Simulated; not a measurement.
**From HSE06 to G0W0: LiMgBN2 (I-4m2)**

Aim: the quasiparticle gap of LiMgBN2 (I-4m2), starting from HSE06.

Main program and level: unnamed code; HSE06, then G0W0 on it, plane waves, PAW.

### 1. Starting point

It takes space group I-4m2 (No. 119, tetragonal). Conventional cell: a = 3.819 Å, b = 3.819 Å, c = 8.887 Å, α = 90.00°, β = 90.00°, γ = 90.00°. Nearest to Li lie 4 N at 2.10 Å. Nearest to Mg lie 4 N at 2.10 Å. B has 2 N at 1.34 Å nearest. Nearest to N lie 1 B at 1.34 Å and 2 Li at 2.10 Å and 2 Mg at 2.10 Å. Farther neighbours and most contacts between anions are not listed.

The cell and positions are those that the Materials Project relaxed with its own functionals (PBE, PBE+U or r2SCAN), kept fixed.

The logs state that the PAW files were generated under PBE.

### 2. HSE06 levels on the mesh and at listed points

HSE06 mixes in a quarter of exact exchange at short range.

This step: DFT, HSE06, plane waves, PAW; PAW set soft_1.

input.yaml

```yaml
crystal:
  lattice:
    - [-1.909656, 1.909656, 4.443522]
    - [1.909656, -1.909656, 4.443522]
    - [1.909656, 1.909656, -4.443522]
  atoms:
    - { symbol: Li, position: [0.25, 0.75, 0.5] }
    - { symbol: Mg, position: [0.75, 0.25, 0.5] }
    - { symbol: B, position: [0.5, 0.5, 0.0] }
    - { symbol: "N", position: [0.6512635, 0.6512635, 0.0] }
    - { symbol: "N", position: [0.3487365, 0.3487365, 0.0] }
kpoints:
  mp_grid: { grid: [6, 6, 6] }
  band_path:
    path:
      - [0.0, 0.0, 0.0]
      - [0.0, 0.0, 0.5]
      - [0.25, 0.25, 0.25]
      - [0.0, 0.5, 0.0]
      - [0.5, 0.5, -0.5]
      - [0.2961738, 0.7038262, -0.2961738]
      - [-0.2961738, 0.2961738, 0.2961738]
      - [-0.0923476, 0.0923476, 0.5]
    npoints: 1
hamiltonian:
  xc: hse06
  pseudopotentials: { kind: paw, paw: { folder: soft_1 } }
scf:
  occupations: { method: fixed }
  n_extra_bands: 5
output:
  eigenvalues: true
  write_density: true
  write_potential: true
  elf: true
  volumetric_format: npy
```

Started as:

```sh
$ dft run input.yaml --threads 3 --pin off --max-ram 92160MiB --backend cuda --events-out ev --progress --plain --runs-dir out --devices 1 --max-vram 13GiB
```

Numbers of over 12 decimals in the logs are rounded to 6 here.

Output:

```text
scf.n_extra_bands = 5 over 13 filled bands (N_el = 26.0): the run solves 18 bands
GPUs: using 1 of 1 available (devices: 1).
Engine: dft, x86_64-unknown-linux-gnu
Pseudopotentials: kind: paw
Pseudopotential: Li, paw, valence charge 3, recommended cutoff 420 eV (normal), soft_1/Li.paw
Pseudopotential: Mg, paw, valence charge 10, recommended cutoff 420 eV (normal), soft_1/Mg.paw
Pseudopotential: B, paw, valence charge 3, recommended cutoff 420 eV (normal), soft_1/B.paw
Pseudopotential: N, paw, valence charge 5, recommended cutoff 420 eV (normal), soft_1/N.paw
Functional definition: HSE06
  parameter a = 0.25
  parameter omega = 0.11/bohr
  exchange = pbe_x - a*pbe_x_sr(omega) + a*exact_x_sr(omega)
  correlation = pbe_c
davidson cushion auto → on  (no smearing: the cushion is to keep the highest requested band from converging to the state above it; pin scf.eigensolver.cushion to override)
device memory: the entry about to start is reckoned to put 0.8 GiB on a device that reports 39.5 GiB free (of which the cap on the GPU budget leaves the run 13.0 GiB)
GPU FFT provider: cuFFT
GPU libraries: cuBLAS 13.8.2, cuFFT 12.4.0, cuSOLVER 12.3.4
Crystal: 5 atoms, lattice volume = 64.818 Å³
Basis set: ecut = 420 eV, 1283 PW (Γ)
Bands: 18, of which v1, the nominal top of the filled ones, is band 13 counted from 1 (12 counted from 0)
Symmetry: 8 space group operations
Space group: I-4m2 (ITA 119), of the structure as read, at distance tolerance 4.0e-5 Å
k-points: 30 of 216 (time reversal used)
Non-local potential: Li, projectors of the file, l = 0: 3, l = 1: 2, l = 2: 1
Non-local potential: Mg, projectors of the file, l = 0: 3, l = 1: 2, l = 2: 1
Non-local potential: B, projectors of the file, l = 0: 2, l = 1: 2, l = 2: 1
Non-local potential: N, projectors of the file, l = 0: 2, l = 1: 2, l = 2: 1
PAW form: soft (Blöchl's): semilocal exchange-correlation on the pseudo side does not see the compensation charge
PAW frozen core: Mg, regenerated for the run's functional, and the local potential with it (the file was generated under x = pbe(κ = 0.804, μ = 0.219515), c = pbe(β = 0.066725))
PAW frozen core: B, regenerated for the run's functional, and the local potential with it (the file was generated under x = pbe(κ = 0.804, μ = 0.219515), c = pbe(β = 0.066725))
PAW frozen core: N, regenerated for the run's functional, and the local potential with it (the file was generated under x = pbe(κ = 0.804, μ = 0.219515), c = pbe(β = 0.066725))
PAW one-centre angular grid: Li, 110 points (default); XC on 160 Gauss nodes
PAW one-centre angular grid: Mg, 110 points (default); XC on 96 Gauss nodes
PAW one-centre angular grid: B, 110 points (default); XC on 64 Gauss nodes
PAW one-centre angular grid: N, 110 points (default); XC on 64 Gauss nodes
Initial density: superposition of atomic densities (chi_scale 0.1, normalization cell, long waves kept (reshape's long-wave potential 0.02 eV rms))
Initial wavefunctions: pseudopotential atomic-orbital guess
GPU buffer pool allocated for 46656 grid points (all kernels)
GPU transforms: local potential and band sums: pruned to the plane-wave sphere, on 36×36×36
Functional: x = pbe(κ = 0.804, μ = 0.219515), c = pbe(β = 0.066725), warm-up for x = pbe(κ = 0.804, μ = 0.219515) + 0.25 (exact − pbe) at short range (hse, ω = 0.207870 Å⁻¹), c = pbe(β = 0.066725); HSE06 as pw.x's `hse` composes it (authors' and Libxc's form: `xc: wpbeh`)
SCF iter   1: F=—  HF=-3059.799060 eV  |F-HF|=—  |Δ(HF+E_count)|=         —  Δρ=1.03e-1  dr2=9.26e0  ethr=1.00e-1  ⟨swp⟩=5.9  Hψ=1864  notcnv=0
preconditioner: auto → none  [insulator: Δε(μ)=4.481 eV  Ē_g=13.486 eV  n_scr=14 (ndim 8)  ℏωp=18.4 eV  f_vac=0.001]
SCF iter   2: F=—  HF=-3057.696107 eV  |F-HF|=—  |Δ(HF+E_count)|=    2.10e0  Δρ=7.15e-2  dr2=2.56e0  ethr=3.56e-2  ⟨swp⟩=3.1  Hψ=1515  notcnv=0
iter 3 solved again at ethr=8.80e-4 eV; its pass at ethr=9.84e-3 eV (dr2=2.29e-1 eV) is discarded
SCF iter   3: F=—  HF=-3057.082579 eV  |F-HF|=—  |Δ(HF+E_count)|=   6.14e-1  Δρ=1.98e-2  dr2=2.28e-1  ethr=8.80e-4  ⟨swp⟩=2.0  Hψ=2616  notcnv=0
SCF iter   4: F=—  HF=-3057.063607 eV  |F-HF|=—  |Δ(HF+E_count)|=   1.90e-2  Δρ=3.78e-3  dr2=1.18e-2  ethr=8.76e-4  ⟨swp⟩=3.0  Hψ=1339  notcnv=0
SCF iter   5: F=-3057.064851 eV  HF=-3057.064424 eV  |F-HF|=4.28e-4  |Δ(HF+E_count)|=   8.16e-4  Δρ=1.07e-3  dr2=5.01e-4  ethr=4.54e-5  ⟨swp⟩=3.2  Hψ=1539  notcnv=0  defer=1
SCF 1 stopped early in 5 iterations: F = -3057.064851 eV  dr2 = 5.01e-4
  greatest PAW one-centre occupation: 1.000 electrons in one spin orbital (limit 2), on the Mg atom at site 1 (counted from 0), in its partial waves of l = 0
device memory: the entry about to start is reckoned to put 1.4 GiB (of the 1.4 GiB reckoned in all, the device holds 0.1 GiB already) on a device that reports 40.0 GiB free (of which the cap on the GPU budget leaves the run 13.0 GiB)
GPU FFT provider: cuFFT
GPU libraries: cuBLAS 13.8.2, cuFFT 12.4.0, cuSOLVER 12.3.4
Initial density: handed on by an earlier stage of this run
Initial wavefunctions: those handed on with the density
GPU buffer pool allocated for 46656 grid points (all kernels)
GPU transforms: local potential and band sums: pruned to the plane-wave sphere, on 36×36×36
Functional: x = pbe(κ = 0.804, μ = 0.219515) + 0.25 (exact − pbe) at short range (hse, ω = 0.207870 Å⁻¹), c = pbe(β = 0.066725); HSE06 as pw.x's `hse` composes it (authors' and Libxc's form: `xc: wpbeh`)
Exchange kernel: α = 0.2500, screened, ω = 0.2079 Å⁻¹, Wigner–Seitz truncation, v(0) = 1046.7294 eV·Å³, q-mesh 6×6×6, nearest image of the exchange supercell L = 22.92 Å, pair-density grid 24×24×24, without the augmentation charges, whose exchange is taken in its separable form by FFT convolution over the k-point mesh (sized by the pseudopotential files, 30×30×20 at the most), smooth part of the exact exchange by density-matrix convolution in up to 4.58 GiB of GPU memory as planned if the GPU has room (build and FFT work areas not counted)
Frozen-core exchange: fock
SCF iter   1: F=—  HF=-3057.381947 eV  |F-HF|=—  |Δ(HF+E_count)|=         —  Δρ=6.64e-3  dr2=2.46e-2  ethr=1.93e-5  ⟨swp⟩=6.3  Hψ=2485  notcnv=0
preconditioner: auto → none  [insulator: Δε(μ)=3.702 eV  Ē_g=14.112 eV  n_scr=14 (ndim 8)  ℏωp=18.4 eV  f_vac=0.116]
SCF iter   2: F=—  HF=-3057.374983 eV  |F-HF|=—  |Δ(HF+E_count)|=   6.96e-3  Δρ=1.83e-3  dr2=1.88e-3  ethr=1.93e-5  ⟨swp⟩=3.9  Hψ=1692  notcnv=0
SCF iter   3: F=—  HF=-3057.380797 eV  |F-HF|=—  |Δ(HF+E_count)|=   5.81e-3  Δρ=5.70e-4  dr2=2.64e-4  ethr=4.62e-6  ⟨swp⟩=3.3  Hψ=1601  notcnv=0
SCF iter   4: F=-3057.380714 eV  HF=-3057.380713 eV  |F-HF|=1.51e-7  |Δ(HF+E_count)|=   8.32e-5  Δρ=4.51e-5  dr2=6.36e-6  ethr=9.06e-7  ⟨swp⟩=3.0  Hψ=1304  notcnv=0
SCF 2 stopped early in 4 iterations: F = -3057.380714 eV  dr2 = 6.36e-6
hybrid outer 1: dexx = +6.952e-3 eV, tail = 4.23e-5 eV
GPU FFT provider: cuFFT
GPU libraries: cuBLAS 13.8.2, cuFFT 12.4.0, cuSOLVER 12.3.4
GPU buffer pool allocated for 46656 grid points (all kernels)
GPU transforms: local potential and band sums: pruned to the plane-wave sphere, on 36×36×36
Exchange kernel: α = 0.2500, screened, ω = 0.2079 Å⁻¹, Wigner–Seitz truncation, v(0) = 1046.7294 eV·Å³, q-mesh 6×6×6, nearest image of the exchange supercell L = 22.92 Å, pair-density grid 24×24×24, without the augmentation charges, whose exchange is taken in its separable form by FFT convolution over the k-point mesh (sized by the pseudopotential files, 30×30×20 at the most), smooth part of the exact exchange by density-matrix convolution in up to 4.58 GiB of GPU memory as planned if the GPU has room (build and FFT work areas not counted)
Frozen-core exchange: fock
SCF iter   1: F=—  HF=-3057.380728 eV  |F-HF|=—  |Δ(HF+E_count)|=         —  Δρ=6.34e-5  dr2=1.76e-6  ethr=8.13e-7  ⟨swp⟩=2.7  Hψ=1222  notcnv=0
preconditioner: auto → none  [insulator: Δε(μ)=3.717 eV  Ē_g=14.112 eV  n_scr=14 (ndim 8)  ℏωp=18.4 eV  f_vac=0.129]
iter 2 solved again at ethr=5.47e-10 eV; its pass at ethr=5.59e-9 eV (dr2=1.42e-7 eV) is discarded
SCF iter   2: F=—  HF=-3057.380728 eV  |F-HF|=—  |Δ(HF+E_count)|=   7.81e-8  Δρ=2.49e-5  dr2=2.20e-7  ethr=5.47e-10  ⟨swp⟩=2.0  Hψ=3087  notcnv=0
SCF iter   3: F=-3057.380729 eV  HF=-3057.380729 eV  |F-HF|=3.83e-9  |Δ(HF+E_count)|=   7.06e-7  Δρ=9.08e-6  dr2=1.80e-8  ethr=5.37e-10  ⟨swp⟩=4.5  Hψ=1662  notcnv=0  defer=4
SCF 3 converged in 3 iterations: F = -3057.380729 eV  dr2 = 1.80e-8
hybrid outer 2: dexx = +8.938e-7 eV, tail = 5.44e-8 eV, Δε = 2.47e-3 eV (about 1.26e-4 eV left of the loop's levels)
device memory: the entry about to start is reckoned to put 0.4 GiB on a device that reports 32.3 GiB free (of which the cap on the GPU budget leaves the run 13.0 GiB)
NSCF: frozen V_eff on 8 k-points
hybrid SCF converged: 2 outer / 7 inner (+5 warm-up), last move |dexx| = 8.94e-7 eV, tail = 5.44e-8 eV
Stability not checked: this state was not tested for a lower state beside it, because the functional holds exact exchange (a hybrid, or Hartree-Fock), whose exchange loop this test does not read (fock_operator; see scf.lower_state_search)
Free energy (F): -3057.380729 eV
Frozen-core exchange: fock
Harris-Foulkes:  -3057.380729 eV  (|F-HF|=3.83e-9)
Internal energy: -3057.380729 eV  (E = F + TS)
E sigma→0 (E₀):  -3057.380729 eV
Fermi energy:    2.280071 eV
--- Per-component energies (eV) ---
  E_band       = -542.641360
  E_kinetic    = 394.763800
  E_local      = -2696.578810  (includes V_loc(G=0)·N_el)
  E_nonlocal   = 252.153050
  E_hartree    = 954.806080
  E_xc         = -152.028553
  E_vxc        = -188.751949  (∫ρ·V_xc dr)
  E_exx        = -95.616371  (= α·E_x^exact, valence–valence)
  E_paw        = -599.199391  (= ΣΔE_a)
  E_vpaw       = -22.610284  (= ΣTr[D̂ρ^β])
  E_aug_tail   = 0.001962  (compensation charges beyond the density's cutoff)
  E_ewald      = -1115.590766
  E_core_change = -0.091731  (= ΣΔE_core)
  E_smearing   = -0.000000  (= −TS)
  E_closure    = -0.000000  (closes the sum)
  Σ components = -3057.380729   (vs F -3057.380729, Δ=0.00e0)
--- Band table (eV; the first three rows and the last of 30) ---
  k-point 0: bands = [... 9 lower, -0.0183, -0.0183, 0.8097, 0.8097, 5.9974, 9.6175, 11.7616, 11.7616, ... 1 higher]
  k-point 1: bands = [... 9 lower, -0.5725, -0.2503, 0.6393, 1.2308, 7.1303, 10.4003, 10.8474, 10.9322, ... 1 higher]
  k-point 2: bands = [... 9 lower, -1.3072, -0.7015, 0.3269, 1.6604, 8.2640, 10.3956, 10.4968, 11.8978, ... 1 higher]
  k-point 29: bands = [... 9 lower, -0.8985, -0.8985, 2.2801, 2.2801, 6.9155, 9.9655, 10.3357, 10.3357, ... 1 higher]
```

It took 48 s on 1 × NVIDIA H100 80GB HBM3 (shared by 6 runs) with 3 threads of AMD EPYC 7R13 (Zen 3), shared host; peak memory 1.7 GiB.

Numbers from this step:

- gap: 3.717 eV
- valence top at: M
- conduction bottom at: Γ
- least direct gap: 4.635 eV
- exact-exchange fraction: 0.25

Over mesh and listed points the gap is 3.717 eV, from k = (0.500, 0.500, -0.500) to k = Γ. The least direct gap found is 4.635 eV, at k = (0.500, 0.500, -0.500).

ELF in the ac plane of the conventional cell at fractional y = 0.000, with atoms of Li and Mg and B and N within 0.2 Å of it. It is the smooth field of the valence electrons, not physical close to the nuclei.

Values, 24 rows by 14 columns, each cell a mean:
```
0.00 0.00 0.00 0.01 0.01 0.01 0.02 0.02 0.02 0.01 0.01 0.01 0.00 0.00
0.00 0.00 0.01 0.01 0.02 0.02 0.03 0.03 0.03 0.02 0.02 0.01 0.01 0.00
0.02 0.01 0.02 0.02 0.02 0.02 0.03 0.03 0.03 0.02 0.02 0.02 0.02 0.02
0.10 0.08 0.05 0.02 0.02 0.04 0.08 0.09 0.06 0.02 0.02 0.04 0.06 0.09
0.44 0.38 0.24 0.06 0.06 0.21 0.29 0.30 0.28 0.13 0.03 0.14 0.31 0.42
0.76 0.73 0.60 0.20 0.12 0.29 0.22 0.16 0.28 0.24 0.09 0.39 0.67 0.75
0.80 0.84 0.81 0.49 0.13 0.25 0.27 0.22 0.28 0.20 0.23 0.67 0.83 0.82
0.42 0.67 0.83 0.74 0.29 0.12 0.20 0.24 0.18 0.16 0.49 0.80 0.78 0.54
0.20 0.51 0.77 0.77 0.55 0.20 0.05 0.03 0.08 0.32 0.67 0.79 0.71 0.37
0.70 0.76 0.78 0.70 0.53 0.28 0.07 0.04 0.13 0.38 0.62 0.74 0.79 0.74
0.69 0.70 0.69 0.58 0.40 0.20 0.05 0.03 0.10 0.28 0.49 0.64 0.70 0.69
0.13 0.21 0.37 0.42 0.29 0.13 0.03 0.02 0.06 0.19 0.35 0.41 0.30 0.16
0.38 0.44 0.52 0.51 0.35 0.16 0.04 0.02 0.08 0.24 0.43 0.54 0.51 0.41
0.80 0.81 0.78 0.68 0.50 0.25 0.06 0.03 0.12 0.36 0.59 0.73 0.80 0.81
0.48 0.67 0.79 0.74 0.59 0.31 0.07 0.03 0.14 0.44 0.67 0.77 0.75 0.57
0.17 0.52 0.78 0.78 0.55 0.20 0.04 0.03 0.07 0.33 0.70 0.81 0.72 0.34
0.65 0.77 0.83 0.72 0.31 0.12 0.32 0.43 0.18 0.11 0.51 0.81 0.83 0.72
0.82 0.81 0.75 0.48 0.12 0.27 0.83 0.94 0.61 0.10 0.22 0.64 0.79 0.82
0.64 0.59 0.45 0.20 0.04 0.20 0.68 0.80 0.52 0.09 0.06 0.31 0.52 0.62
0.27 0.22 0.13 0.05 0.02 0.03 0.13 0.18 0.09 0.02 0.02 0.07 0.16 0.24
0.04 0.03 0.02 0.02 0.02 0.02 0.02 0.02 0.02 0.02 0.02 0.02 0.03 0.04
0.01 0.01 0.01 0.01 0.02 0.02 0.02 0.02 0.02 0.02 0.02 0.01 0.01 0.01
0.00 0.00 0.01 0.01 0.01 0.02 0.02 0.02 0.02 0.02 0.01 0.01 0.00 0.00
0.00 0.00 0.00 0.01 0.01 0.01 0.01 0.01 0.01 0.01 0.01 0.01 0.00 0.00
```
Columns run along a (3.8 Å), rows up along c (8.9 Å), edges of the conventional cell, whose origin can differ from the input's. Atoms in or near the plane, at fractional coordinates: Li at (0.50, 0.25), Mg at (0.50, 0.75), B at (0.00, 0.50), N at (0.00, 0.65), N at (0.00, 0.35).

Electrostatic potential energy in the ac plane of the conventional cell at fractional y = 0.000, with atoms of Li and Mg and B and N within 0.2 Å of it. With pseudopotentials it is smooth inside the atoms' cores, unlike the true potential.

Values in eV, 24 rows by 14 columns, each cell a mean:
```
  7   7   7   7   7   7   7   7   7   7   7   7   7   7
  7   7   7   7   6   6   6   6   6   6   7   7   7   7
  7   7   7   6   5   4   3   2   3   4   5   6   7   7
  7   7   6   4   1  -2  -7  -8  -5   0   3   5   6   7
  7   7   5   2  -6 -24 -43 -46 -37 -15  -1   4   6   7
  6   6   5   1 -14 -44 -52 -52 -51 -33  -5   3   6   6
-15  -7   1   2 -10 -38 -51 -52 -49 -26  -3   2  -2 -11
-45 -34 -13   2  -1 -11 -25 -30 -20  -6   2  -2 -22 -41
-50 -40 -16   3   4   2   0  -1   1   3   4  -2 -26 -46
-33 -21  -4   5   6   5   5   4   5   6   6   3 -10 -27
-30 -21  -5   3   6   6   6   6   6   6   5   1 -11 -26
-37 -36 -18   0   5   7   7   7   7   6   3  -6 -27 -38
-36 -31 -13   1   6   7   7   7   7   7   4  -3 -21 -35
-26 -15  -1   5   7   7   7   7   7   7   6   3  -6 -21
-43 -30  -9   6   7   7   6   6   7   7   7   1 -18 -37
-51 -41 -17   4   6   4   2   1   3   5   6  -2 -27 -48
-34 -23  -5   5   3  -5 -15 -18 -11  -1   5   3 -12 -29
 -1   2   6   5  -1 -16 -30 -35 -25  -9   3   6   5   0
  7   7   7   5   0 -12 -25 -30 -21  -7   3   6   7   7
  7   7   7   6   4   0  -6  -8  -4   2   5   6   7   7
  7   7   7   7   6   5   5   4   5   6   6   7   7   7
  7   7   7   7   7   7   7   7   7   7   7   7   7   7
  7   7   7   7   7   7   7   7   7   7   7   7   7   7
  7   7   7   7   7   7   7   7   7   7   7   7   7   7
```
Columns run along a (3.8 Å; values clipped at the 3rd and 97th percentile), rows up along c (8.9 Å), edges of the conventional cell, whose origin can differ from the input's. Atoms in or near the plane, at fractional coordinates: Li at (0.50, 0.25), Mg at (0.50, 0.75), B at (0.00, 0.50), N at (0.00, 0.65), N at (0.00, 0.35).

(Continued in part 2 of 2.)

[Paths, hosts, dates, memory and timing lines, banners, echoed tables and standing remarks are left out of the program output.]

[Logs are printed without paths, hosts, clocks, repeated set-up lines and the standing remarks that a program may print on its own settings, such as how far it seeks lower states.]

[Runs of the session that timed out or met a known fault of the program may be left out.]

[Cells called generated may have been cut or substituted from an entry of the Crystallography Open Database or the Materials Project.]

[Hosts, paths, dates, database ids (printed as entryN), source tags and the programs' standing remarks are cut or masked in the printed files.]

[Where an RPA ε∞ is given, it is that of the G0W0 mesh and is not shown converged in it. Names of k-points follow the symmetry that the program found, which can be lower than the space group named. Band edges on a path are those of the sampled points; other points can move an edge, and change direct to indirect where valleys lie close.]

[Hybrid gaps are those of their k-mesh and are not shown converged in it.]
